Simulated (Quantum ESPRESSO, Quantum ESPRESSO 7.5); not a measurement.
# CsPbBr3 (cubic perovskite type): gap and tunnelling decay against the lattice constant

How does squeezing or stretching CsPbBr3 (cubic perovskite type) change its quality as a tunnel barrier?

Program: Quantum ESPRESSO 7.5. Level of theory: plane-wave DFT, PBE, GBRV ultrasoft pseudopotentials. Results are calculated unless marked as measured.

## (1) The starting structure

The structure is cubic, space group Pm-3m (No. 221). The conventional cell has a = 5.728 Å, b = 5.728 Å, c = 5.728 Å, α = 90.00°, β = 90.00°, γ = 90.00°. Nearest to Cs lie 12 Br at 4.05 Å. Nearest to Br lie 2 Pb at 2.86 Å and 4 Cs at 4.05 Å. Nearest to Pb lie 6 Br at 2.86 Å. Farther neighbours and most contacts between anions are not listed.

## (2) Self-consistent run, a = 5.728 Å

pwcond needs a cell whose third axis lies along the current and stands perpendicular to the other two.

The input, a0.scf.in:

```
&control
  prefix = 'a0.scf'
  outdir = './out'
  pseudo_dir = './pseudo'
  calculation = 'scf'
  tprnfor = .true.
/
&system
  ibrav = 0
  nat = 5
  ntyp = 3
  ecutwfc = 40
  ecutrho = 200
  occupations = 'fixed'
  nbnd = 26
/
&electrons
  conv_thr = 1e-09
  mixing_beta = 0.6
  electron_maxstep = 120
/
ATOMIC_SPECIES
  Cs  132.9055  cs_pbe_v1.uspp.F.UPF
  Br  79.9040  br_pbe_v1.4.uspp.F.UPF
  Pb  207.2000  pb_pbe_v1.uspp.F.UPF
CELL_PARAMETERS angstrom
  5.72800000000000 0.00000000000000 0.00000000000000
  0.00000000000000 5.72800000000000 0.00000000000000
  0.00000000000000 0.00000000000000 5.72800000000000
ATOMIC_POSITIONS crystal
  Cs  0.000000000000 0.000000000000 0.000000000000
  Br  0.500000000000 0.500000000000 0.000000000000
  Pb  0.500000000000 0.500000000000 0.500000000000
  Br  0.500000000000 0.000000000000 0.500000000000
  Br  0.000000000000 0.500000000000 0.500000000000
K_POINTS automatic
  4 4 4 0 0 0
```

Command:

```
$ OMP_NUM_THREADS=1 mpirun -n 4 pw.x -nk 4 -in a0.scf.in > a0.scf.out
```

The program printed:

```text
Program PWSCF v.7.5 starts
[citation notice left out]

     Parallel version (MPI & OpenMP), running on       4 processor cores
     Number of MPI processes:                 4
     Threads/MPI process:                     1

     MPI processes distributed on     1 nodes
[...]
Current dimensions of program PWSCF are:
     Max number of different atomic species (ntypx) = 10
     Max number of k-points (npk) =  40000
     Max angular momentum in pseudopotentials (lmaxx) =  4
     Message from routine setup:
     using ibrav=0 with symmetry is DISCOURAGED, use correct ibrav instead

     K-points division:     npool     =       4
     Subspace diagonalization in iterative solution of the eigenvalue problem:
     a serial algorithm will be used

     G-vector sticks info
     --------------------
     sticks:   dense  smooth     PW     G-vecs:    dense   smooth      PW
     Sum        1877    1481    437                60557    43387    6859

     Using Slab Decomposition

     bravais-lattice index     =            0
     lattice parameter (alat)  =      10.8244  a.u.
     unit-cell volume          =    1268.2522 (a.u.)^3
     number of atoms/cell      =            5
     number of atomic types    =            3
     number of electrons       =        44.00
     number of Kohn-Sham states=           26
     kinetic-energy cutoff     =      40.0000  Ry
     charge density cutoff     =     200.0000  Ry
     scf convergence threshold =      1.0E-09
     mixing beta               =       0.6000
     number of iterations used =            8  plain     mixing
     Exchange-correlation= SLA  PW   PBE  PBE
                           (   1   4   3   4   0   0   0)

     celldm(1)=  10.824351  celldm(2)=   0.000000  celldm(3)=   0.000000
     celldm(4)=   0.000000  celldm(5)=   0.000000  celldm(6)=   0.000000

     crystal axes: (cart. coord. in units of alat)
               a(1) = (   1.000000   0.000000   0.000000 )
               a(2) = (   0.000000   1.000000   0.000000 )
               a(3) = (   0.000000   0.000000   1.000000 )

     reciprocal axes: (cart. coord. in units 2 pi/alat)
               b(1) = (  1.000000  0.000000  0.000000 )
               b(2) = (  0.000000  1.000000  0.000000 )
               b(3) = (  0.000000  0.000000  1.000000 )

     PseudoPot. # 1 for Cs read from file:
     ./pseudo/cs_pbe_v1.uspp.F.UPF
     Pseudo is Ultrasoft + core correction, Zval =  9.0
     Generated by new atomic code, or converted to UPF format
     Using radial grid of  905 points,  6 beta functions with:
                l(1) =   0
                l(2) =   0
                l(3) =   1
                l(4) =   1
                l(5) =   2
                l(6) =   2
     Q(r) pseudized with  6 coefficients,  rinner =    1.500   1.500   1.500
                                                       1.500   1.500

     PseudoPot. # 2 for Br read from file:
     ./pseudo/br_pbe_v1.4.uspp.F.UPF
     Pseudo is Ultrasoft + core correction, Zval =  7.0
     Generated by new atomic code, or converted to UPF format
     Using radial grid of  879 points,  6 beta functions with:
                l(1) =   0
                l(2) =   0
                l(3) =   1
                l(4) =   1
                l(5) =   2
                l(6) =   2
     Q(r) pseudized with  8 coefficients,  rinner =    1.100   1.100   1.100
                                                       1.100   1.100

     PseudoPot. # 3 for Pb read from file:
     ./pseudo/pb_pbe_v1.uspp.F.UPF
     Pseudo is Ultrasoft + core correction, Zval = 14.0
     Generated by new atomic code, or converted to UPF format
     Using radial grid of  899 points,  6 beta functions with:
                l(1) =   0
                l(2) =   0
                l(3) =   1
                l(4) =   1
                l(5) =   2
                l(6) =   2
     Q(r) pseudized with  6 coefficients,  rinner =    1.000   1.000   1.000
                                                       1.000   1.000

     atomic species   valence    mass     pseudopotential
     Cs                9.00   132.90550     Cs( 1.00)
     Br                7.00    79.90400     Br( 1.00)
     Pb               14.00   207.20000     Pb( 1.00)

     48 Sym. Ops., with inversion, found

   Cartesian axes

     site n.     atom                  positions (alat units)
         1        Cs     tau(   1) = (   0.0000000   0.0000000   0.0000000  )
         2        Br     tau(   2) = (   0.5000000   0.5000000   0.0000000  )
         3        Pb     tau(   3) = (   0.5000000   0.5000000   0.5000000  )
         4        Br     tau(   4) = (   0.5000000   0.0000000   0.5000000  )
         5        Br     tau(   5) = (   0.0000000   0.5000000   0.5000000  )

     number of k points=    10
                       cart. coord. in units 2pi/alat
        k(    1) = (   0.0000000   0.0000000   0.0000000), wk =   0.0312500
        k(    2) = (   0.0000000   0.0000000   0.2500000), wk =   0.1875000
        k(    3) = (   0.0000000   0.0000000  -0.5000000), wk =   0.0937500
        k(    4) = (   0.0000000   0.2500000   0.2500000), wk =   0.3750000
        k(    5) = (   0.0000000   0.2500000  -0.5000000), wk =   0.3750000
        k(    6) = (   0.0000000  -0.5000000  -0.5000000), wk =   0.0937500
        k(    7) = (   0.2500000   0.2500000   0.2500000), wk =   0.2500000
        k(    8) = (   0.2500000   0.2500000  -0.5000000), wk =   0.3750000
        k(    9) = (   0.2500000  -0.5000000  -0.5000000), wk =   0.1875000
        k(   10) = (  -0.5000000  -0.5000000  -0.5000000), wk =   0.0312500

     Dense  grid:    60557 G-vectors     FFT dimensions: (  50,  50,  50)

     Smooth grid:    43387 G-vectors     FFT dimensions: (  45,  45,  45)

     Estimated max dynamical RAM per process >     101.83 MB

     Estimated total dynamical RAM >     362.97 MB

     Check: negative core charge=   -0.000004

     Initial potential from superposition of free atoms

     starting charge      43.9582, renormalised to      44.0000

     negative rho (up, down):  1.414E-02 0.000E+00
     Starting wfcs are   34 randomized atomic wfcs

     total cpu time spent up to now is        1.3 secs

     per-process dynamical memory:    50.0 Mb

     Self-consistent Calculation

     iteration #  1     ecut=    40.00 Ry     beta= 0.60
     Davidson diagonalization with overlap
     ethr =  1.00E-02,  avg # of iterations =  2.8

     Threshold (ethr) on eigenvalues was too large:
     Diagonalizing with lowered threshold

     Davidson diagonalization with overlap
     ethr =  2.81E-04,  avg # of iterations =  2.1

     negative rho (up, down):  1.351E-02 0.000E+00

     total cpu time spent up to now is        3.1 secs

     total energy              =    -368.18694611 Ry
     estimated scf accuracy    <       0.11448666 Ry

     iteration #  2     ecut=    40.00 Ry     beta= 0.60
[...]
negative rho (up, down):  1.372E-02 0.000E+00

[...]
total energy              =    -368.21929708 Ry
     estimated scf accuracy    <       0.01264799 Ry

     iteration #  3     ecut=    40.00 Ry     beta= 0.60
[...]
negative rho (up, down):  1.370E-02 0.000E+00

[...]
total energy              =    -368.22195612 Ry
     estimated scf accuracy    <       0.00066612 Ry

     iteration #  4     ecut=    40.00 Ry     beta= 0.60
[...]
negative rho (up, down):  1.375E-02 0.000E+00

[...]
total energy              =    -368.22208085 Ry
     estimated scf accuracy    <       0.00003686 Ry

     iteration #  5     ecut=    40.00 Ry     beta= 0.60
[...]
negative rho (up, down):  1.384E-02 0.000E+00

[...]
total energy              =    -368.22211352 Ry
     estimated scf accuracy    <       0.00000368 Ry

     iteration #  6     ecut=    40.00 Ry     beta= 0.60
[...]
negative rho (up, down):  1.384E-02 0.000E+00

[...]
total energy              =    -368.22211515 Ry
     estimated scf accuracy    <       0.00000026 Ry

     iteration #  7     ecut=    40.00 Ry     beta= 0.60
[...]
negative rho (up, down):  1.384E-02 0.000E+00

[...]
total energy              =    -368.22211532 Ry
     estimated scf accuracy    <          7.9E-09 Ry

     iteration #  8     ecut=    40.00 Ry     beta= 0.60
[...]
negative rho (up, down):  1.384E-02 0.000E+00

[...]
End of self-consistent calculation

          k = 0.0000 0.0000 0.0000 (  5449 PWs)   bands (ev):

   -16.8723 -12.2872 -12.2872 -12.0425 -12.0425 -12.0425 -10.5345  -9.5948
    -9.5948  -3.6872  -3.6872  -3.6872  -2.2298  -0.0884  -0.0884  -0.0884
     2.2550   2.2550   2.2550   2.4151   2.4151   2.4151   7.6093   8.5499
     8.5499   9.3318

          k = 0.0000 0.0000 0.2500 (  5430 PWs)   bands (ev):

   -16.8715 -12.2871 -12.2402 -12.0433 -12.0433 -12.0425 -10.4500  -9.7689
    -9.5936  -3.6773  -3.6773  -3.6751  -2.8209  -0.0421  -0.0421   0.9996
     2.1742   2.1825   2.1825   2.3401   2.3401   2.4855   8.2484   8.9612
     9.0469   9.2958

          k = 0.0000 0.0000-0.5000 (  5406 PWs)   bands (ev):

   -16.8706 -12.2870 -12.1916 -12.0441 -12.0441 -12.0425 -10.2562 -10.0544
    -9.5924  -3.6673  -3.6673  -3.6644  -3.1804   0.0073   0.0073   1.5337
     2.0978   2.1027   2.1027   2.2727   2.2727   3.2777   7.3825   9.1182
     9.6985   9.7227

          k = 0.0000 0.2500 0.2500 (  5421 PWs)   bands (ev):

   -16.8706 -12.2646 -12.2131 -12.0441 -12.0433 -12.0433 -10.3767  -9.8254
    -9.6907  -3.6902  -3.6688  -3.6670  -3.3077   0.0197   0.7640   1.1793
     1.8722   2.1234   2.2364   2.2822   2.5392   2.6122   8.6196   8.8909
     9.0209   9.4218

          k = 0.0000 0.2500-0.5000 (  5390 PWs)   bands (ev):

   -16.8698 -12.2586 -12.1674 -12.0449 -12.0441 -12.0433 -10.1989 -10.0554
    -9.7217  -3.6850  -3.6823  -3.6602  -3.6342   0.0870   1.0193   1.3785
     1.9172   2.0520   2.1420   2.2682   2.5580   3.4809   7.1061   8.6998
     9.6071   9.9096

          k = 0.0000-0.5000-0.5000 (  5440 PWs)   bands (ev):

   -16.8691 -12.2433 -12.1272 -12.0456 -12.0440 -12.0440 -10.0564 -10.0564
    -9.9403  -3.9640  -3.6970  -3.6970  -3.6532   0.1767   1.2385   1.9436
     1.9436   2.0023   2.0023   2.2366   2.8032   4.1518   6.8262   6.8262
     9.7395   9.7812

[...]
highest occupied, lowest unoccupied level (ev):     4.9963    6.1935

!    total energy              =    -368.22211533 Ry
     estimated scf accuracy    <          4.8E-10 Ry

     The total energy is the sum of the following terms:
     one-electron contribution =     -91.05922952 Ry
     hartree contribution      =      66.28197201 Ry
     xc contribution           =    -172.26003399 Ry
     ewald contribution        =    -171.18482383 Ry

     convergence has been achieved in   8 iterations

     negative rho (up, down):  1.384E-02 0.000E+00

     Forces acting on atoms (cartesian axes, Ry/au):

     atom    1 type  1   force =     0.00000000    0.00000000    0.00000000
     atom    2 type  2   force =     0.00000000    0.00000000    0.00000000
     atom    3 type  3   force =     0.00000000    0.00000000    0.00000000
     atom    4 type  2   force =     0.00000000    0.00000000    0.00000000
     atom    5 type  2   force =     0.00000000    0.00000000    0.00000000

     Total force =     0.000000     Total SCF correction =     0.000000

[...]
=------------------------------------------------------------------------------=
   JOB DONE.
=------------------------------------------------------------------------------=
```

Elapsed: 13 s, on 4 MPI ranks of Arm Neoverse V1, shared host; peak memory 0.39 GiB; 53 s of CPU time.

Numbers from this step:

```
free energy                          : -5009.9171 eV
valence top, on the run's zero       : 4.996 eV
conduction bottom, on the run's zero : 6.194 eV
gap by band count                    : 1.197 eV
```

(Continued in part 2 of 4.)

[Logs are printed without paths, hosts, clocks, repeated set-up lines and the standing remarks that a program may print on its own settings, such as how far it seeks lower states.]

[Hosts, paths, dates, database ids (printed as entryN), source tags and the programs' standing remarks are cut or masked in the printed files.]

[Maps of the electrostatic potential energy from the unnamed code leave out the sawtooth potential of an applied field or a dipole correction, so their vacuum need not be flat; planar profiles and work functions include it.]
